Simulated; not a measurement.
# Structural relaxation of random alloy of the zinc-blende GaP-GaAs line, x = 0.375 (64 atoms)

How does random alloy of the zinc-blende GaP-GaAs line, x = 0.375 (64 atoms) relax, and what do bonds, charges and levels look like afterwards?

Method: Kohn-Sham DFT, PBE, PAW (set soft_2), plane waves.

## Step 1: Set-up

The cell holds 64 atoms: 32 Ga, 20 P and 12 As. Its edges and angles: a = 11.200 Å, b = 11.200 Å, c = 11.200 Å, α = 90.0°, β = 90.0°, γ = 90.0°. It derives from GaP (zinc-blende GaP-GaAs) and GaAs, repeated 2×2×2. Zinc-blende GaP-GaAs: 64 atoms, 12 of 32 P sites given to As at random, cell and internal coordinates interpolated linearly between the end members (Vegard's rule); not relaxed, displaced by a Gaussian of 0.02 Å. Lattice constants are starting values near those of PBE.

Before any run, some limits are plain. The host structure and its lattice constant were typed by rule, without a check against the phase diagram. Only the Γ point is sampled in the main run, in a cell whose shortest periodic width is 11 Å.

## Step 2: Single point at the start

The forces at the start show how far the geometry lies from a minimum of this functional.

Contents of input.yaml:

```yaml
crystal:
  lattice:
    - [11.2, 0.0, 0.0]
    - [0.0, 11.2, 0.0]
    - [0.0, 0.0, 11.2]
  atoms:
    - { symbol: Ga, position: [0.0029, 0.99891, 0.99906] }
    - { symbol: P, position: [0.12308, 0.12655, 0.12089] }
    - { symbol: Ga, position: [0.00312, 0.24864, 0.25057] }
    - { symbol: As, position: [0.12455, 0.37761, 0.37132] }
    - { symbol: Ga, position: [0.24942, 0.99931, 0.25202] }
    - { symbol: As, position: [0.37304, 0.12469, 0.37343] }
    - { symbol: Ga, position: [0.25008, 0.25104, 0.99803] }
    - { symbol: P, position: [0.37704, 0.37661, 0.1259] }
    - { symbol: Ga, position: [0.00161, 0.99878, 0.49978] }
    - { symbol: P, position: [0.12333, 0.12452, 0.62595] }
    - { symbol: Ga, position: [0.99876, 0.24929, 0.74877] }
    - { symbol: P, position: [0.12349, 0.3738, 0.87498] }
    - { symbol: Ga, position: [0.248, 0.00042, 0.75296] }
    - { symbol: As, position: [0.37633, 0.12466, 0.87341] }
    - { symbol: Ga, position: [0.24867, 0.25302, 0.50009] }
    - { symbol: P, position: [0.37386, 0.37534, 0.62875] }
    - { symbol: Ga, position: [0.00021, 0.5011, 0.00054] }
    - { symbol: As, position: [0.12437, 0.62296, 0.12438] }
    - { symbol: Ga, position: [0.99963, 0.75105, 0.2515] }
    - { symbol: P, position: [0.12666, 0.87551, 0.37658] }
    - { symbol: Ga, position: [0.24865, 0.50224, 0.25092] }
    - { symbol: As, position: [0.37447, 0.62587, 0.37487] }
    - { symbol: Ga, position: [0.25202, 0.75271, 0.0039] }
    - { symbol: As, position: [0.37251, 0.87242, 0.1241] }
    - { symbol: Ga, position: [0.00029, 0.50156, 0.50056] }
    - { symbol: P, position: [0.12139, 0.62445, 0.62648] }
    - { symbol: Ga, position: [0.00041, 0.75136, 0.7496] }
    - { symbol: P, position: [0.12464, 0.87533, 0.87573] }
    - { symbol: Ga, position: [0.25035, 0.50021, 0.7488] }
    - { symbol: As, position: [0.37567, 0.62522, 0.87702] }
    - { symbol: Ga, position: [0.25214, 0.75033, 0.49933] }
    - { symbol: P, position: [0.37386, 0.87576, 0.62514] }
    - { symbol: Ga, position: [0.49939, 8.0e-05, 0.99889] }
    - { symbol: P, position: [0.62625, 0.1242, 0.12719] }
    - { symbol: Ga, position: [0.50072, 0.25106, 0.24804] }
    - { symbol: P, position: [0.6253, 0.37632, 0.3733] }
    - { symbol: Ga, position: [0.74952, 6.0e-05, 0.24755] }
    - { symbol: As, position: [0.87556, 0.12651, 0.37347] }
    - { symbol: Ga, position: [0.75063, 0.24766, 0.99993] }
    - { symbol: P, position: [0.87211, 0.377, 0.12573] }
    - { symbol: Ga, position: [0.49996, 0.99862, 0.50227] }
    - { symbol: As, position: [0.62851, 0.12168, 0.62721] }
    - { symbol: Ga, position: [0.50291, 0.2506, 0.74786] }
    - { symbol: P, position: [0.62654, 0.37468, 0.87392] }
    - { symbol: Ga, position: [0.7478, 0.00098, 0.75142] }
    - { symbol: As, position: [0.87389, 0.12593, 0.87296] }
    - { symbol: Ga, position: [0.75143, 0.25008, 0.49967] }
    - { symbol: As, position: [0.87482, 0.37655, 0.62634] }
    - { symbol: Ga, position: [0.50095, 0.50025, 0.00014] }
    - { symbol: P, position: [0.6261, 0.62542, 0.12622] }
    - { symbol: Ga, position: [0.49945, 0.74565, 0.25186] }
    - { symbol: P, position: [0.62891, 0.87579, 0.37482] }
    - { symbol: Ga, position: [0.74976, 0.49979, 0.25003] }
    - { symbol: P, position: [0.873, 0.62408, 0.37322] }
    - { symbol: Ga, position: [0.75044, 0.74947, 0.00088] }
    - { symbol: P, position: [0.87469, 0.87676, 0.12538] }
    - { symbol: Ga, position: [0.50391, 0.49661, 0.49884] }
    - { symbol: P, position: [0.62661, 0.62951, 0.62456] }
    - { symbol: Ga, position: [0.50008, 0.7496, 0.75238] }
    - { symbol: As, position: [0.62449, 0.87621, 0.87443] }
    - { symbol: Ga, position: [0.74773, 0.50056, 0.7509] }
    - { symbol: P, position: [0.87731, 0.6248, 0.8739] }
    - { symbol: Ga, position: [0.751, 0.75043, 0.5005] }
    - { symbol: P, position: [0.87487, 0.87707, 0.62566] }
kpoints:
  mp_grid: { grid: [1, 1, 1] }
hamiltonian:
  xc: pbe
scf:
  occupations: { method: fermi_dirac, width: 0.025 }
output:
  forces: true
```

Run with:

```sh
$ dft run input.yaml --threads 4 --pin off --max-ram 8192MiB --backend cpu --events-out ev --progress --plain --runs-dir out
```

Numbers of over 12 decimals in the logs are rounded to 6 here.

The program printed:

```text
Engine: dft, aarch64-unknown-linux-gnu
Pseudopotentials: kind: paw
Pseudopotential: Ga, paw, valence charge 13, recommended cutoff 420 eV (normal), Ga.paw
Pseudopotential: P, paw, valence charge 5, recommended cutoff 420 eV (normal), P.paw
Pseudopotential: As, paw, valence charge 15, recommended cutoff 420 eV (normal), As.paw
Functional definition: PBE
  parameter kappa = 0.804
  parameter beta = 0.066725
  exchange = pbe_x(kappa = kappa, mu = beta*pi^2/3)
  correlation = pbe_c(beta = beta)
Crystal: 64 atoms, lattice volume = 1404.928 Å³
Basis set: ecut = 420 eV, 27609 PW (Γ), exchange–correlation on 150×150×150 points (8 copies of the dense FFT grid, shifted against one another)
Bands: 412, of which v1, the nominal top of the filled ones, is band 348 counted from 1 (347 counted from 0)
Symmetry: 1 space group operations
Space group: P1 (ITA 1), of the structure as read, at distance tolerance 1.1e-4 Å
k-points: 1
Non-local potential: Ga, projectors of the file, l = 0: 2, l = 1: 2, l = 2: 3, l = 3: 1
Non-local potential: P, projectors of the file, l = 0: 2, l = 1: 2, l = 2: 2
Non-local potential: As, projectors of the file, l = 0: 2, l = 1: 2, l = 2: 3, l = 3: 1
PAW form: soft (Blöchl's): semilocal exchange-correlation on the pseudo side does not see the compensation charge
PAW one-centre angular grid: Ga, 590 points (default); XC on 64 Gauss nodes
PAW one-centre angular grid: P, 110 points (default); XC on 64 Gauss nodes
PAW one-centre angular grid: As, 590 points (default); XC on 64 Gauss nodes
Initial density: superposition of atomic densities (neutral atoms: chi_scale 0, normalization atom), corrected by the library's trained network
Initial wavefunctions: pseudopotential atomic-orbital guess
Functional: x = pbe(κ = 0.804, μ = 0.219515), c = pbe(β = 0.066725)
SCF iter   1: F=—  HF=-194462.790492 eV  |F-HF|=—  |Δ(HF+E_count)|=         —  Δρ=1.78e-3  dr2=3.17e-2  ethr=1.77e-3  ⟨swp⟩=7.0  Hψ=1533  notcnv=0  defer=17
preconditioner: auto → Resta (q_TF=auto, 2.427 Å⁻¹)  ε∞=4.0  [insulator: Δε(μ)=0.973 eV  Ē_g=13.796 eV  σ=0.025 eV  W_gap=1.00  n_scr=340 (ndim 8)  ℏωp=23.8 eV  f_vac=0.042  D(μ)=0.00/eV (n_scr^D=0)  ε∞_Penn≈4.0]
SCF iter   2: F=—  HF=-194462.736407 eV  |F-HF|=—  |Δ(HF+E_count)|=   5.41e-2  Δρ=7.07e-4  dr2=7.88e-3  ethr=4.56e-6  ⟨swp⟩=3.0  Hψ=880  notcnv=0  defer=52
SCF iter   3: F=—  HF=-194462.736763 eV  |F-HF|=—  |Δ(HF+E_count)|=   3.57e-4  Δρ=4.68e-4  dr2=1.61e-3  ethr=1.13e-6  ⟨swp⟩=2.0  Hψ=706  notcnv=0  defer=43
automatic band count: iteration 3 solves 403 bands in place of 412: the levels show a gap, and the empty bands left out lie too high to hold charge; the band table lists the bands solved (type scf.n_extra_bands for more)
SCF iter   4: F=—  HF=-194462.735713 eV  |F-HF|=—  |Δ(HF+E_count)|=   1.05e-3  Δρ=1.47e-4  dr2=2.40e-4  ethr=2.31e-7  ⟨swp⟩=2.0  Hψ=641  notcnv=0  defer=43
SCF iter   5: F=—  HF=-194462.735756 eV  |F-HF|=—  |Δ(HF+E_count)|=   4.29e-5  Δρ=3.70e-5  dr2=2.03e-5  ethr=3.44e-8  ⟨swp⟩=2.0  Hψ=701  notcnv=0  defer=43
SCF iter   6: F=—  HF=-194462.735018 eV  |F-HF|=—  |Δ(HF+E_count)|=   7.38e-4  Δρ=2.39e-5  dr2=5.87e-6  ethr=2.91e-9  ⟨swp⟩=3.0  Hψ=704  notcnv=0  defer=43
SCF iter   7: F=—  HF=-194462.735019 eV  |F-HF|=—  |Δ(HF+E_count)|=   1.44e-6  Δρ=8.07e-6  dr2=6.89e-7  ethr=8.43e-10  ⟨swp⟩=2.0  Hψ=701  notcnv=0  defer=43
SCF iter   8: F=-194462.735020 eV  HF=-194462.735020 eV  |F-HF|=1.51e-8  |Δ(HF+E_count)|=   1.01e-6  Δρ=1.54e-6  dr2=6.76e-8  ethr=1.44e-11  ⟨swp⟩=3.0  Hψ=1527  notcnv=0
SCF 1 converged in 8 iterations: F = -194462.735020 eV  dr2 = 6.76e-8
  greatest PAW one-centre occupation: 0.999 electrons in one spin orbital (limit 2), on the As atom at site 23 (counted from 0), in its partial waves of l = 2
SCF converged after 8 iterations
Free energy (F): -194462.735020 eV
Harris-Foulkes:  -194462.735020 eV  (|F-HF|=1.51e-8)
Internal energy: -194462.735020 eV  (E = F + TS)
E sigma→0 (E₀):  -194462.735020 eV
Entropy (-TS):   -0.000000 eV (-0.000 meV/atom)
Fermi energy:    7.595750 eV
--- Per-component energies (eV) ---
  E_band       = -5228.953745
  E_kinetic    = 6337.096761
  E_local      = -97338.510279  (includes V_loc(G=0)·N_el)
  E_nonlocal   = 6238.448435
  E_hartree    = 47059.892971
  E_xc         = -4376.825658
  E_vxc        = -4004.472294  (∫ρ·V_xc dr)
  E_paw        = -97084.713044  (= ΣΔE_a)
  E_vpaw       = -10581.256266  (= ΣTr[D̂ρ^β])
  E_aug_tail   = -0.003429  (compensation charges beyond the density's cutoff)
  E_ewald      = -55298.120777
  E_smearing   = -0.000000  (= −TS)
  E_closure    = -0.000000  (closes the sum)
  Σ components = -194462.735020   (vs F -194462.735020, Δ=0.00e0)
--- Forces (eV/Å), atoms counted from 1 ---
  atom   1  Ga    -0.14308231    -0.12775974     0.25462427
  atom   2  P      0.36336803    -0.17496484     0.37665666
  atom   3  Ga    -0.38206509     0.16606552    -1.03747251
  atom   4  As     0.03545934    -0.10836273     0.51449286
  atom   5  Ga    -0.83068473     0.06167458    -0.44897388
  atom   6  As     0.35493551     0.21437544     0.34372804
  atom   7  Ga    -0.19693714     0.36015906     0.41009438
  atom   8  P     -0.24143800    -0.04551606    -0.13294820
  atom   9  Ga     0.11144995    -0.14004765     0.34609713
  atom  10  P      0.19956608     0.08112894    -0.09479073
  atom  11  Ga     0.76580094     0.08413981     0.05484215
  atom  12  P      0.09421121     0.15909785    -0.10242658
  atom  13  Ga    -0.28248663    -0.34968552    -0.62309611
  atom  14  As    -0.01944677     0.28192288     0.07999124
[...]
atom  63  Ga     0.17229696     0.10790209    -0.11716880
  atom  64  P      0.04349852    -0.14762389    -0.00603482
  max |Σ_I F_I| component: 7.09e-6 eV/Å
```

Elapsed: 13 s, on 4 threads of Arm Neoverse V2, shared host; peak memory 1.8 GiB.

The run gave:

```
free energy            : -194462.7350 eV
free energy per atom   : -3038.4802 eV/atom
SCF cycles             : 8
r.m.s. force component : 0.3538 eV/Å
longest force          : 1.264 eV/Å
Fermi energy           : 7.596 eV
```

The r.m.s. force component of 0.35 eV/Å sets the starting point.

Length of the force by element:

```csv
element,coordination,atoms,mean length of the force (eV/Å),spread,least,most
As,all,12,0.513,0.245,0.202,1.07
Ga,all,32,0.678,0.285,0.130,1.26
P,all,20,0.352,0.135,0.154,0.596
```

## Step 3: Cell and atoms relaxed

Cell and atoms are freed together, to release stress as well as forces.

input.yaml: that of step 2 with these lines changed.

```diff
@@ -15 +15,5 @@
   forces: true
+relax:
+  f_tol: 0.04
+  max_steps: 150
+  cell: {}
```

The program printed:

```text
[...]
Crystal: 64 atoms, lattice volume = 1404.928 Å³
Basis set: ecut = 420 eV, 27609 PW (Γ), exchange–correlation on 150×150×150 points (8 copies of the dense FFT grid, shifted against one another)
Bands: 418, of which v1, the nominal top of the filled ones, is band 348 counted from 1 (347 counted from 0)
Symmetry: 1 space group operations
[...]
k-points: 1
[...]
SCF iter   1: F=—  HF=-194462.790072 eV  |F-HF|=—  |Δ(HF+E_count)|=         —  Δρ=1.79e-3  dr2=3.19e-2  ethr=1.77e-3  ⟨swp⟩=8.0  Hψ=1823  notcnv=0  defer=6
[...]
SCF iter   8: F=-194462.735020 eV  HF=-194462.735020 eV  |F-HF|=3.96e-8  |Δ(HF+E_count)|=   9.46e-7  Δρ=1.85e-6  dr2=6.97e-8  ethr=1.44e-11  ⟨swp⟩=4.0  Hψ=1573  notcnv=0
SCF 1 converged in 8 iterations: F = -194462.735020 eV  dr2 = 6.97e-8
[...]
relax step   1: F+E_penalty+E_count = -194462.73502022 eV  Δ(F+E_penalty+E_count) = +0.000e0 eV  max|allowed force component| = 1.037e0 eV/Å  Δτ_max = 0.0000 Å  P = +0.229 GPa  Ω = 1404.928 Å³  (8 SCF iters, dr2 threshold 1.00e-7 eV, accepted)
[...]
relax step   2: F+E_penalty+E_count = -194463.68683553 eV  Δ(F+E_penalty+E_count) = -9.518e-1 eV  max|allowed force component| = 3.232e-1 eV/Å  Δτ_max = 0.0897 Å  P = -0.066 GPa  Ω = 1406.302 Å³  energy of the carried Pulay correction = -2.827e-4 eV  (7 SCF iters, dr2 threshold 6.40e-6 eV, accepted)
[...]
relax step   3: F+E_penalty+E_count = -194463.74037249 eV  Δ(F+E_penalty+E_count) = -5.354e-2 eV  max|allowed force component| = 1.484e-2 eV/Å  Δτ_max = 0.0394 Å  P = -0.031 GPa  Ω = 1405.526 Å³  energy of the carried Pulay correction = -1.231e-4 eV  (5 SCF iters, dr2 threshold 6.40e-6 eV, accepted)
[...]
relax step   4: F+E_penalty+E_count = -194463.74089113 eV  Δ(F+E_penalty+E_count) = -5.186e-4 eV  max|allowed force component| = 2.005e-3 eV/Å  Δτ_max = 0.0032 Å  P = -0.004 GPa  Ω = 1405.003 Å³  energy of the carried Pulay correction = -1.546e-5 eV  (7 SCF iters, dr2 threshold 1.05e-8 eV, accepted)
[...]
relax step   5: F+E_penalty+E_count = -194463.74089121 eV  Δ(F+E_penalty+E_count) = -7.771e-8 eV  max|allowed force component| = 2.005e-3 eV/Å  Δτ_max = 0.0000 Å  P = -0.003 GPa  Ω = 1405.003 Å³  stress off target by 3.88e-3 GPa  SCF on the basis re-selected at this cell (its energy is not comparable with the rows above)  (4 SCF iters)
basis re-selected at this cell: Δ(F+E_penalty+E_count) = -7.771e-8 eV, ΔP = +0.000 GPa vs the last step (what re-selecting the basis moved, of the pressure what is left beyond the Pulay correction that the steps carried, after the strain that the cell walked since its last selection, [...]
SCF converged after 4 iterations
Free energy (F): -194463.740891 eV
[...]
Internal energy: -194463.740891 eV  (E = F + TS)
E sigma→0 (E₀):  -194463.740891 eV
Entropy (-TS):   -0.000000 eV (-0.000 meV/atom)
Fermi energy:    7.596631 eV
[...]
--- Forces (eV/Å), atoms counted from 1 ---
  atom   1  Ga    -0.00005265    -0.00036765    -0.00090437
  atom   2  P      0.00031017    -0.00027329     0.00064466
  atom   3  Ga    -0.00020218     0.00077224    -0.00033349
  atom   4  As    -0.00061265     0.00048254    -0.00055623
  atom   5  Ga     0.00035244     0.00017741    -0.00045469
  atom   6  As     0.00003028     0.00095252     0.00072248
  atom   7  Ga    -0.00018778    -0.00042215     0.00081845
  atom   8  P     -0.00002561    -0.00130242    -0.00148478
  atom   9  Ga    -0.00034700     0.00001594     0.00028797
  atom  10  P      0.00109778     0.00027487    -0.00035495
  atom  11  Ga    -0.00028173    -0.00058951     0.00062594
  atom  12  P      0.00011637     0.00142835    -0.00062506
  atom  13  Ga    -0.00033998    -0.00079787     0.00009926
  atom  14  As    -0.00177495    -0.00009888    -0.00026963
[...]
atom  63  Ga     0.00064364     0.00098375    -0.00052180
  atom  64  P     -0.00010660     0.00055681    -0.00075355
  max |Σ_I F_I| component: 1.57e-6 eV/Å
--- Stress (GPa, compression-positive) ---
       -0.003681      -0.000198      -0.000360
       -0.000198      -0.002922       0.000846
       -0.000360       0.000846      -0.002923
  P = ⅓ Tr σ = -0.0032 GPa (-0.032 kbar)
--- Relaxed structure (4 steps of the walk, 4 accepted, 1 SCFs on fresh bases) ---
  F+E_penalty+E_count = -194463.74089121 eV   max|allowed force component| = 2.005e-3 eV/Å   (the final SCF, on the basis selected at the relaxed cell)
  cell:  # Å, volume = 1405.0031 Å³
    - [11.200331, -0.000846436, 0.000491872]
    - [-0.000846436, 11.200209, 0.000356012]
    - [0.000491872, 0.000356012, 11.200058]
  atoms:
    - { symbol: Ga, position: [0.0024735, 0.996686, 1.003024] }
    - { symbol: P, position: [0.123920, 0.125218, 0.123979] }
    - { symbol: Ga, position: [-0.00106458, 0.250174, 0.243371] }
    - { symbol: As, position: [0.124945, 0.375294, 0.375182] }
[...]
- { symbol: P, position: [0.877093, 0.872054, 0.624122] }
```

Wall time 63 s (4 threads); peak memory 1.9 GiB; 4.1 min of CPU time.

Step by step:

```
step  energy less that of the first step (eV)  largest force component (eV/Å)  pressure (GPa)  volume (Å³)
   1                                   0.0000                          1.0375            0.23      1404.93
   2                                  -0.9518                          0.3232           -0.07      1406.30
   3                                  -1.0054                          0.0148           -0.03      1405.53
   4                                  -1.0059                          0.0020            0.00      1405.00
  5*                                  -1.0059                          0.0020            0.00      1405.00
```

Relaxation steps marked * repeat the geometry before them on a plane-wave basis chosen anew for their cell, so energy and pressure can jump there.

```
     cell as run  before   after  change
           a (Å)  11.200  11.200  +0.0 %
           b (Å)  11.200  11.200  +0.0 %
           c (Å)  11.200  11.200  +0.0 %
volume (Å³/atom)   21.95   21.95  +0.0 %
```

The atoms that moved most (Å, as changes of fractional coordinates times the final cell):

```
atom      dx      dy      dz  length
Ga23  -0.056   0.004  -0.092   0.108
Ga45   0.080  -0.044  -0.053   0.106
Ga59  -0.006  -0.002  -0.100   0.101
 Ga3  -0.047   0.017  -0.081   0.095
Ga51   0.085   0.037  -0.018   0.095
Ga21   0.065  -0.050  -0.046   0.094
Ga43  -0.033   0.072   0.039   0.088
Ga15   0.025  -0.039   0.073   0.086
```

The relaxation changed the energy by -15.7 meV/atom, and atoms moved by 0.059 Å r.m.s., 0.11 Å at most.

## Step 4: Local order after relaxation

Bonds before and after, by the cutoffs listed below:

```csv
pair,bonds before,bonds after,mean before (Å),mean after (Å),spread before (Å),spread after (Å)
Ga-P,80,80,2.425,2.400,0.025,0.008
Ga-As,48,48,2.425,2.468,0.029,0.008
```

Density 4.43 g/cm³, 21.95 Å³ an atom.

Pair distribution functions g(r), in bins of 0.2 Å:

```csv
r (Å),total,Ga-Ga,Ga-P,Ga-As,P-P,P-As,As-As
2.30,1.74,0.00,5.55,0.00,0.00,0.00,0.00
2.50,4.18,0.00,6.55,11.40,0.00,0.00,0.00
2.70,0.00,0.00,0.00,0.00,0.00,0.00,0.00
2.90,0.00,0.00,0.00,0.00,0.00,0.00,0.00
3.10,0.00,0.00,0.00,0.00,0.00,0.00,0.00
3.30,0.00,0.00,0.00,0.00,0.00,0.00,0.00
3.50,0.00,0.00,0.00,0.00,0.00,0.00,0.00
3.70,0.00,0.00,0.00,0.00,0.00,0.00,0.00
3.90,5.57,9.91,0.00,0.00,12.91,12.80,9.35
4.10,1.12,3.47,0.00,0.00,0.00,1.44,2.40
4.30,0.00,0.00,0.00,0.00,0.00,0.00,0.00
4.50,0.98,0.00,2.09,1.75,0.00,0.00,0.00
4.70,3.89,0.00,7.64,8.02,0.00,0.00,0.00
4.90,0.00,0.00,0.00,0.00,0.00,0.00,0.00
5.10,0.00,0.00,0.00,0.00,0.00,0.00,0.00
5.30,0.00,0.00,0.00,0.00,0.00,0.00,0.00
5.50,0.79,1.70,0.00,0.00,1.71,1.35,1.25
5.70,0.88,1.65,0.00,0.00,1.68,1.91,2.21
5.90,0.01,0.00,0.02,0.00,0.00,0.00,0.00
6.10,2.76,0.00,5.54,5.50,0.00,0.00,0.00
6.30,0.04,0.00,0.07,0.11,0.00,0.00,0.00
6.50,0.00,0.00,0.00,0.00,0.00,0.00,0.00
6.70,0.32,1.24,0.00,0.00,0.00,0.00,0.34
6.90,4.13,7.66,0.00,0.00,8.55,9.49,7.60
7.10,0.12,0.00,0.25,0.23,0.00,0.00,0.00
7.30,2.52,0.00,5.02,5.07,0.00,0.00,0.00
7.50,0.00,0.00,0.00,0.00,0.00,0.00,0.00
7.70,0.02,0.09,0.00,0.00,0.00,0.00,0.00
```

Bonds by pair of elements; cutoffs follow the first minimum of g(r), held within bounds set by covalent radii, and pairs that aren't listed don't count as bonded:

```
pair A-B  cutoff (Å)  bonds  mean length (Å)  spread (Å)  shortest (Å)  B about A  A about B
    Ga-P        2.83     80              2.4       0.008          2.38        2.5          4
   Ga-As        2.88     48             2.47       0.008          2.46        1.5          4
```

How many atoms have how many bonded neighbours:

```
element  mean   4
     As     4  12
     Ga     4  32
      P     4  20
```

Bond angles, per cent of each kind in bins of 5°:

```
angle (°)  Ga-P-Ga  As-Ga-P  P-Ga-P  Ga-As-Ga  As-Ga-As
  105–110     65.8     79.2    29.2      59.7     100.0
  110–115     34.2     20.8    70.8      40.3       0.0
```

Bond angles (no mean is given where the spread exceeds 20°):

```csv
angle,count,mean (°),spread (°)
Ga-P-Ga,120,110,1.1
As-Ga-P,96,109,1.1
P-Ga-P,72,110,1
Ga-As-Ga,72,110,1
As-Ga-As,24,108,0.8
```

Rings of the network by King's shortest-path rule, up to 12 atoms, one path for each pair of neighbours; H, halogens, alkali and alkaline-earth atoms are left out, and the last column divides by all other atoms, bonded or not:

| ring size (atoms) | rings | per network atom |
| --- | --- | --- |
| 6 | 128 | 2 |

For some of the pairs, g(r) has its first main peak near 3.96 Å (Ga-Ga), 2.40 Å (Ga-P), 2.48 Å (Ga-As), 3.95 Å (P-P), 3.96 Å (P-As) and 3.98 Å (As-As). Counting bonds as in the table, all As atoms have 4, all Ga atoms have 4 and all P atoms have 4 bonded neighbours. The Ga-P-Ga angle averages 110° with a spread of 1.1°. All rings counted have 6 atoms.

(Continued in part 2 of 3.)

[Logs are printed without paths, hosts, clocks, repeated set-up lines and the standing remarks that a program may print on its own settings, such as how far it seeks lower states.]

[Hosts, paths, dates, database ids (printed as entryN), source tags and the programs' standing remarks are cut or masked in the printed files.]
